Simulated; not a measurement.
## 1 ML Cr on Ta(110), 1 substrate layers: which magnetic order is lowest

Aim: find out whether 1 ML Cr on Ta(110), 1 substrate layers carries moments, and which collinear order costs least.

Program: an electronic-structure code. Level of theory: PBE; plane-wave spin-polarised DFT, collinear, PAW, self-consistent single point; PAW set soft_1. Results are calculated unless marked as measured.

## (1) The structure

The cell holds 2 atoms: 1 Ta and 1 Cr. Its edges and angles: a = 2.860 Å, b = 2.860 Å, c = 16.149 Å, α = 90.0°, β = 90.0°, γ = 109.5°. pseudomorphic film on the measured substrate lattice, hard-sphere layer spacings, unrelaxed, 14 A of vacuum. Vacuum lies along c.

## (2) Start 1: ferro +

A self-consistent run from these starting moments shows which magnetic state they lead to.

All moments start parallel, the simplest order.

The input, input.yaml:

```yaml
crystal:
  lattice:
    - [1.65128, -2.335263, 0.0]
    - [1.65128, 2.335263, 0.0]
    - [0.0, 0.0, 16.148871]
  atoms:
    - { symbol: Ta, position: [0.0, 0.0, 0.433467] }
    - { symbol: Cr, position: [0.5, 0.5, 0.566533], spin: 2.5 }
magnetization:
  spin_polarized: true
kpoints:
  mp_grid: { grid: [12, 12, 1] }
hamiltonian:
  xc: pbe
  pseudopotentials: { kind: paw, paw: { folder: soft_1 } }
scf:
  occupations: { method: fermi_dirac, width: 0.1 }
  lower_state_search: "off"
checkpoint:
  write: ground.run
  compress: false
  write_wavefunctions: false
  write_every: 100000
```

Started as:

```console
$ dft run input.yaml --threads 4 --pin off --max-ram 8192MiB --backend cpu --events-out ev --progress --plain --runs-dir out
```

Numbers of over 12 decimals in the logs are rounded to 6 here.

Output:

```text
Engine: dft, aarch64-unknown-linux-gnu
Pseudopotentials: kind: paw
Pseudopotential: Ta, paw, valence charge 13, recommended cutoff 420 eV (normal), soft_1/Ta.paw
Pseudopotential: Cr, paw, valence charge 14, recommended cutoff 420 eV (normal), soft_1/Cr.paw
Functional definition: PBE
  parameter kappa = 0.804
  parameter beta = 0.066725
  exchange = pbe_x(kappa = kappa, mu = beta*pi^2/3)
  correlation = pbe_c(beta = beta)
Crystal: 2 atoms, lattice volume = 124.546 Å³
Basis set: ecut = 420 eV, 2459 PW (Γ)
Bands: 19, of which v1, the nominal top of the filled ones, is band 14 counted from 1 (13 counted from 0)
Symmetry: 4 space group operations
Space group: Cmm2 (ITA 35), of the structure as read, at distance tolerance 5.0e-5 Å
Magnetic group: BNS 35.165 (UNI 263), of the structure as read, at distance tolerance 5.0e-5 Å
k-points: 43 of 144
Non-local potential: Ta, projectors of the file, l = 0: 3, l = 1: 2, l = 2: 2, l = 3: 1
Non-local potential: Cr, projectors of the file, l = 0: 3, l = 1: 2, l = 2: 3, l = 3: 1
PAW form: soft (Blöchl's): semilocal exchange-correlation on the pseudo side does not see the compensation charge
PAW one-centre angular grid: Ta, 590 points (default); XC on 64 Gauss nodes
PAW one-centre angular grid: Cr, 590 points (default); XC on 64 Gauss nodes
Initial density: superposition of atomic densities (neutral atoms: chi_scale 0, normalization atom)
Starting moments: Σ|m| = 2.5 μB on 1 of 2 sites
Initial wavefunctions: pseudopotential atomic-orbital guess
Functional: x = pbe(κ = 0.804, μ = 0.219515), c = pbe(β = 0.066725)
SCF iter   1: F=—  HF=-13311.837298 eV  |F-HF|=—  |Δ(HF+E_count)|=         —  Δρ=1.11e-1 (↑1.11e-1 ↓3.60e-2)  dr2=7.37e1  dr2_m=2.14e0  M=1.442 μB ∫|m|=1.724 μB  β_m=0.30  ethr=3.10e-3  ⟨swp⟩=6.9  Hψ=8357  notcnv=0
preconditioner: auto → LDOS  [metal: Δε(μ)=0.011 eV  Ē_g=4.492 eV  σ=0.100 eV  W_gap=0.03  n_scr=10 (ndim 8)  ℏωp=11.0 eV  f_vac=0.590  D(μ)=2.30/eV (n_scr^D=8)]
spin=Collinear: LDOS preconditioning applied to the charge; magnetization (m = ρ↑ − ρ↓) channel mixes plain (no charge-response kernel on spin).
SCF iter   2: F=—  HF=-13308.628927 eV  |F-HF|=—  |Δ(HF+E_count)|=    3.21e0  Δρ=4.66e-2 (↑4.66e-2 ↓2.35e-2)  dr2=2.16e1  dr2_m=3.05e-1  M=1.843 μB ∫|m|=2.185 μB  β_m=0.30  ethr=3.10e-3  ⟨swp⟩=2.6  Hψ=4000  notcnv=0
SCF iter   3: F=—  HF=-13307.863906 eV  |F-HF|=—  |Δ(HF+E_count)|=   7.65e-1  Δρ=2.75e-2 (↑2.75e-2 ↓1.33e-2)  dr2=3.09e0  dr2_m=1.06e-1  M=2.274 μB ∫|m|=2.755 μB  β_m=1.00  ethr=3.10e-3  ⟨swp⟩=2.7  Hψ=3674  notcnv=0
SCF iter   4: F=—  HF=-13307.910728 eV  |F-HF|=—  |Δ(HF+E_count)|=   4.68e-2  Δρ=1.24e-2 (↑1.24e-2 ↓9.26e-3)  dr2=1.97e0  dr2_m=1.04e-2  M=2.264 μB ∫|m|=2.806 μB  β_m=1.00  ethr=3.10e-3  ⟨swp⟩=2.0  Hψ=3095  notcnv=0
SCF iter   5: F=—  HF=-13307.887572 eV  |F-HF|=—  |Δ(HF+E_count)|=   2.32e-2  Δρ=6.40e-3 (↑6.40e-3 ↓5.39e-3)  dr2=2.43e-2  dr2_m=3.57e-2  M=2.435 μB ∫|m|=3.026 μB  β_m=1.00  ethr=3.10e-3  ⟨swp⟩=2.0  Hψ=2003  notcnv=0
SCF iter   6: F=—  HF=-13307.898910 eV  |F-HF|=—  |Δ(HF+E_count)|=   1.13e-2  Δρ=6.48e-3 (↑6.48e-3 ↓2.47e-3)  dr2=4.06e-2  dr2_m=2.16e-2  M=2.576 μB ∫|m|=3.208 μB  β_m=1.00  ethr=9.01e-5  ⟨swp⟩=2.0  Hψ=3012  notcnv=0
SCF iter   7: F=—  HF=-13307.905890 eV  |F-HF|=—  |Δ(HF+E_count)|=   6.98e-3  Δρ=3.09e-3 (↑3.09e-3 ↓2.00e-3)  dr2=4.66e-3  dr2_m=6.73e-3  M=2.666 μB ∫|m|=3.317 μB  β_m=0.30  ethr=9.01e-5  ⟨swp⟩=1.7  Hψ=2082  notcnv=0
Mixer restart at iter 7: flushing history
spin-set hold released at iteration 7 (site moments contracting): the magnetisation degrees of freedom join the quasi-Newton model from the next iteration; the mixer history was flushed
SCF iter   8: F=—  HF=-13307.923156 eV  |F-HF|=—  |Δ(HF+E_count)|=   1.73e-2  Δρ=3.99e-3 (↑3.99e-3 ↓2.34e-3)  dr2=6.73e-3  dr2_m=1.09e-2  M=2.711 μB ∫|m|=3.373 μB  β_m=0.65  ethr=1.73e-5  ⟨swp⟩=1.3  Hψ=1711  notcnv=0
SCF iter   9: F=—  HF=-13307.947832 eV  |F-HF|=—  |Δ(HF+E_count)|=   2.47e-2  Δρ=4.02e-3 (↑4.02e-3 ↓2.55e-3)  dr2=5.88e-3  dr2_m=1.20e-2  M=2.839 μB ∫|m|=3.534 μB  β_m=0.77  ethr=1.73e-5  ⟨swp⟩=2.1  Hψ=2902  notcnv=0
SCF iter  10: F=—  HF=-13307.956961 eV  |F-HF|=—  |Δ(HF+E_count)|=   9.13e-3  Δρ=2.68e-3 (↑2.68e-3 ↓8.25e-4)  dr2=6.15e-3  dr2_m=3.24e-3  M=2.966 μB ∫|m|=3.709 μB  β_m=0.81  ethr=1.73e-5  ⟨swp⟩=2.0  Hψ=2202  notcnv=0
SCF iter  11: F=—  HF=-13307.957862 eV  |F-HF|=—  |Δ(HF+E_count)|=   9.01e-4  Δρ=1.74e-4 (↑1.60e-4 ↓1.74e-4)  dr2=1.20e-4  dr2_m=2.45e-5  M=3.015 μB ∫|m|=3.786 μB  β_m=0.88  ethr=1.73e-5  ⟨swp⟩=2.0  Hψ=2764  notcnv=0
SCF iter  12: F=—  HF=-13307.957926 eV  |F-HF|=—  |Δ(HF+E_count)|=   6.37e-5  Δρ=2.36e-4 (↑2.36e-4 ↓8.68e-5)  dr2=6.74e-5  dr2_m=2.33e-5  M=3.015 μB ∫|m|=3.789 μB  β_m=0.83  ethr=4.45e-7  ⟨swp⟩=3.0  Hψ=3163  notcnv=0
SCF iter  13: F=—  HF=-13307.957931 eV  |F-HF|=—  |Δ(HF+E_count)|=   5.05e-6  Δρ=6.54e-5 (↑6.54e-5 ↓4.16e-5)  dr2=4.05e-6  dr2_m=2.52e-6  M=3.017 μB ∫|m|=3.795 μB  β_m=0.80  ethr=2.50e-7  ⟨swp⟩=2.1  Hψ=2181  notcnv=0
SCF iter  14: F=—  HF=-13307.957936 eV  |F-HF|=—  |Δ(HF+E_count)|=   5.06e-6  Δρ=2.34e-5 (↑2.34e-5 ↓1.61e-5)  dr2=7.97e-7  dr2_m=3.11e-7  M=3.018 μB ∫|m|=3.799 μB  β_m=0.90  ethr=1.50e-8  ⟨swp⟩=2.1  Hψ=2890  notcnv=0
SCF iter  15: F=—  HF=-13307.957937 eV  |F-HF|=—  |Δ(HF+E_count)|=   9.28e-7  Δρ=9.07e-6 (↑9.07e-6 ↓6.98e-6)  dr2=1.80e-7  dr2_m=4.62e-8  M=3.017 μB ∫|m|=3.800 μB  β_m=0.82  ethr=2.95e-9  ⟨swp⟩=2.6  Hψ=2680  notcnv=0
SCF iter  16: F=-13307.957937 eV  HF=-13307.957937 eV  |F-HF|=2.60e-8  |Δ(HF+E_count)|=   9.41e-8  Δρ=3.45e-6 (↑3.23e-6 ↓3.45e-6)  dr2=4.57e-8  dr2_m=1.08e-8  M=3.017 μB ∫|m|=3.801 μB  ethr=3.70e-10  ⟨swp⟩=2.6  Hψ=3308  notcnv=0
SCF 1 converged in 16 iterations: F = -13307.957937 eV  dr2 = 4.57e-8
  greatest PAW one-centre occupation: 1.000 electrons in one spin orbital (limit 2), on the Cr atom at site 1 (counted from 0), in its partial waves of l = 0
SCF converged after 16 iterations
Magnetization: 3.0170 μB (15.0085 up, 11.9915 down)
Absolute magnetization: 3.8013 μB (∫|ρ↑−ρ↓|, with the PAW one-centre terms)
Spin contamination: 0.3509 ħ² per cell (⟨S²⟩ above its minimum at these occupations)
Per-site moments (μB) at R_I (Å): [(-0.217041, 1.117894), (2.932842, 1.117894)]
Free energy (F): -13307.957937 eV
Harris-Foulkes:  -13307.957937 eV  (|F-HF|=2.60e-8)
Internal energy: -13307.850832 eV  (E = F + TS)
E sigma→0 (E₀):  -13307.904384 eV
Entropy (-TS):   -0.107105 eV (-53.553 meV/atom)
Fermi energy:    1.672448 eV
--- Per-component energies (eV) ---
  E_band       = -713.041753
  E_kinetic    = 688.450758
  E_local      = -15080.021625  (includes V_loc(G=0)·N_el)
  E_nonlocal   = 37.333581
  E_hartree    = 7197.414084
  E_xc         = -431.711501
  E_vxc        = -373.773110  (∫ρ·V_xc dr)
  E_paw        = -9527.711682  (= ΣΔE_a)
  E_vpaw       = -379.852599  (= ΣTr[D̂ρ^β])
  E_aug_tail   = 0.000939  (compensation charges beyond the density's cutoff)
  E_ewald      = 3808.394615
  E_smearing   = -0.107105  (= −TS)
  E_closure    = -0.000000  (closes the sum)
  Σ components = -13307.957937   (vs F -13307.957937, Δ=0.00e0)
```

Elapsed: 8.3 s, on 4 threads of Arm Neoverse V1, shared host; peak memory 0.45 GiB; 30 s of CPU time.

Reading the cycles: dr2 is the Hartree energy of the density residual (eV), the measure of convergence; HF is the Harris–Foulkes estimate of the energy, which meets the free energy F at convergence.

Site moment by atom:

```
atom  site moment (μB)
 Ta1             -0.22
 Cr2              2.93
```

The run ends ferromagnetic, with moments up to 2.93 μB.

## (3) Order 2, typed as antiferro q=(1/2,1/2,0) +−

Wavevectors q are in fractions of the reciprocal vectors of the first cell as typed.

Now an order with opposed moments, at the same cutoff and smearing.

The cell is doubled to 4 atoms to hold this order.

input.yaml, the sections that differ from step 2:

```yaml
crystal:
  lattice:
    - [3.30256, -4.670526, 0.0]
    - [3.30256, 0.0, 0.0]
    - [0.0, 0.0, 16.148871]
  atoms:
    - { symbol: Ta, position: [0.0, 0.0, 0.433467] }
    - { symbol: Ta, position: [0.5, 0.0, 0.433467] }
    - { symbol: Cr, position: [0.0, 0.5, 0.566533], spin: 2.5 }
    - { symbol: Cr, position: [0.5, 0.5, 0.566533], spin: -2.5 }
kpoints:
  mp_grid: { grid: [6, 12, 1] }
# magnetization, hamiltonian, scf, checkpoint: as in step 2
```

Output:

```text
[...]
Crystal: 4 atoms, lattice volume = 249.091 Å³
Basis set: ecut = 420 eV, 4913 PW (Γ)
Bands: 36, of which v1, the nominal top of the filled ones, is band 27 counted from 1 (26 counted from 0)
Symmetry: 4 space group operations
[...]
k-points: 25 of 72
[...]
Starting moments: Σ|m| = 5 μB on 2 of 4 sites
Starting magnetic order: antiferromagnet; a translation exchanges its spin sublattices: spin-degenerate at every k-point
[...]
SCF iter   1: F=—  HF=-26623.618495 eV  |F-HF|=—  |Δ(HF+E_count)|=         —  Δρ=7.99e-2 (↑7.99e-2 ↓7.99e-2)  dr2=1.38e2  dr2_m=4.03e0  M=0.000 μB ∫|m|=3.016 μB  β_m=0.30  ethr=3.10e-3  ⟨swp⟩=7.9  Hψ=4060  notcnv=0
[...]
SCF iter  14: F=-26616.460874 eV  HF=-26616.460874 eV  |F-HF|=1.31e-8  |Δ(HF+E_count)|=   1.65e-6  Δρ=4.15e-6 (↑4.15e-6 ↓4.15e-6)  dr2=5.58e-8  dr2_m=2.65e-8  M=0.000 μB ∫|m|=7.002 μB  ethr=1.85e-10  ⟨swp⟩=3.1  Hψ=1965  notcnv=0
SCF 1 converged in 14 iterations: F = -26616.460874 eV  dr2 = 5.58e-8
[...]
SCF converged after 14 iterations
Magnetization: 0.0000 μB (27.0000 up, 27.0000 down)
Absolute magnetization: 7.0037 μB (∫|ρ↑−ρ↓|, with the PAW one-centre terms)
[...]
Per-site moments (μB) at R_I (Å): [(-0.173235, 1.117894), (0.173235, 1.117894), (2.936402, 1.117894), (-2.936402, 1.117894)]
Free energy (F): -26616.460874 eV
[...]
Internal energy: -26616.281820 eV  (E = F + TS)
E sigma→0 (E₀):  -26616.371347 eV
Entropy (-TS):   -0.179054 eV (-44.764 meV/atom)
Fermi energy:    1.399332 eV
[...]
```

Elapsed: 7.8 s, on 4 threads; peak memory 0.65 GiB.

Site moment by atom:

```
atom  site moment (μB)
 Ta1             -0.17
 Ta2              0.17
 Cr3              2.94
 Cr4             -2.94
```

The run ends antiferromagnetic, with moments up to 2.94 μB, 136 meV an atom below the first run in free energy.

## (4) Order 3, typed as antiferro q=(0,1/2,0) +−

A self-consistent run from these starting moments shows which magnetic state they lead to.

The cell is doubled to 4 atoms to hold this order.

This run holds the same structure in another cell (a 5.720 → 2.860 Å, b 3.303 → 5.720 Å, γ 54.7 → 109.5°).

input.yaml, the sections that differ from step 3:

```yaml
crystal:
  lattice:
    - [1.65128, -2.335263, 0.0]
    - [3.30256, 4.670526, 0.0]
    - [0.0, 0.0, 16.148871]
  atoms:
    - { symbol: Ta, position: [0.0, 0.0, 0.433467] }
    - { symbol: Ta, position: [0.0, 0.5, 0.433467] }
    - { symbol: Cr, position: [0.5, 0.25, 0.566533], spin: 2.5 }
    - { symbol: Cr, position: [0.5, 0.75, 0.566533], spin: -2.5 }
kpoints:
  mp_grid: { grid: [12, 6, 1] }
# magnetization, hamiltonian, scf, checkpoint: as in step 3
```

Output:

```text
[...]
Crystal: 4 atoms, lattice volume = 249.091 Å³
Basis set: ecut = 420 eV, 4861 PW (Γ)
Bands: 36, of which v1, the nominal top of the filled ones, is band 27 counted from 1 (26 counted from 0)
Symmetry: 2 space group operations
[...]
k-points: 38 of 72
[...]
Starting moments: Σ|m| = 5 μB on 2 of 4 sites
[...]
Absolute magnetization: 7.2356 μB (∫|ρ↑−ρ↓|, with the PAW one-centre terms)
[...]
Per-site moments (μB) at R_I (Å): [(-7.862210108995659e-17, 1.117894), (-6.209937349500178e-17, 1.117894), (2.982950, 1.117894), (-2.982950, 1.117894)]
Free energy (F): -26616.214670 eV
[...]
Internal energy: -26616.029911 eV  (E = F + TS)
E sigma→0 (E₀):  -26616.122291 eV
Entropy (-TS):   -0.184759 eV (-46.190 meV/atom)
Fermi energy:    1.483875 eV
[...]
[key lines of the parts left out:]
SCF converged after 15 iterations
Magnetization: 0.0000 μB (27.0000 up, 27.0000 down)
```

It took 11 s on 4 threads; peak memory 0.74 GiB.

Site moment by atom:

```
atom  site moment (μB)
 Ta1              0.00
 Ta2              0.00
 Cr3              2.98
 Cr4             -2.98
```

The run ends antiferromagnetic, with moments up to 2.98 μB, 74.7 meV an atom below the first run in free energy.

## (5) Energies of the orders

Lowest of the starts tried; no proof of the ground state. Ranking, by row:

```
               typed order        final state  order kept  energy over the lowest (meV an atom)  energy (meV a magnetic atom)  largest moment (μB)  net moment (μB a cell)  atoms
antiferro q=(1/2,1/2,0) +-  antiferromagnetic         yes                                     0                             0                2.936                       0      4
  antiferro q=(0,1/2,0) +-  antiferromagnetic         yes                                 61.55                         123.1                2.983                       0      4
                   ferro +      ferromagnetic         yes                                 136.2                         272.5                2.933                   3.017      2
```

## (6) Against a Heisenberg model

Couplings from a run on the lowest state (constrained moments), the nearest shells, then any above a tenth of the largest J:

```
 pair  distance (Å)  mean J (meV)  range within the shell (meV)
Cr–Cr          2.86         -28.9                             0
Cr–Cr          3.30         -8.42                             0
Cr–Cr          4.67         -12.8                             0
Cr–Cr          5.48         -4.55                             0
Cr–Cr          5.72          3.11                             0
```

With E = −Σ J e·e over ordered pairs, summed pair by pair out to 6.61 Å, the orders cost (meV a magnetic atom):

```
               typed order  self-consistent  from the couplings
antiferro q=(1/2,1/2,0) +-              0.0                 0.0
  antiferro q=(0,1/2,0) +-            123.1                49.0
                   ferro +            272.5               268.0
```

## (7) Results

```yaml
lowest_state_found: antiferromagnetic (typed antiferro q=(1/2,1/2,0) +−)
largest_site_moment_in_that_state: 2.94 μB
net_moment_a_cell_in_that_state: 0 μB
next_state: antiferromagnetic, 123 meV a magnetic atom higher
```

What this shows: Of the runs that finished, the antiferromagnetic state from the start «antiferro q=(1/2,1/2,0) +−» lies lowest, with moments up to 2.94 μB, 123 meV a magnetic atom below the next, another antiferromagnetic state. The moments on Cr change by no more than 2 % between the orders, so they keep their size. The couplings rank the orders as the self-consistent runs do; the largest miss is 74.1 meV, on an order at 123 meV.

To bear in mind: Only free energies at a smearing of 0.1 eV are compared; with states at the Fermi level the differences shift at zero width. Only 3 distinct end states were reached, which is no proof of the ground state: further patterns and wavevectors are not in the ranking. The program's own search for lower states was off in the run that this rests on.

[Logs and program files are shortened in this print: banners, set-up blocks, solver, clock and traceback lines can be left out without a mark of their own.]

[Logs are printed without paths, hosts, clocks, repeated set-up lines and the standing remarks that a program may print on its own settings, such as how far it seeks lower states.]

[Hosts, paths, dates, database ids (printed as entryN), source tags and the programs' standing remarks are cut or masked in the printed files.]

[Where a cell is said to come from a database of computed structures, the database is the Materials Project.]
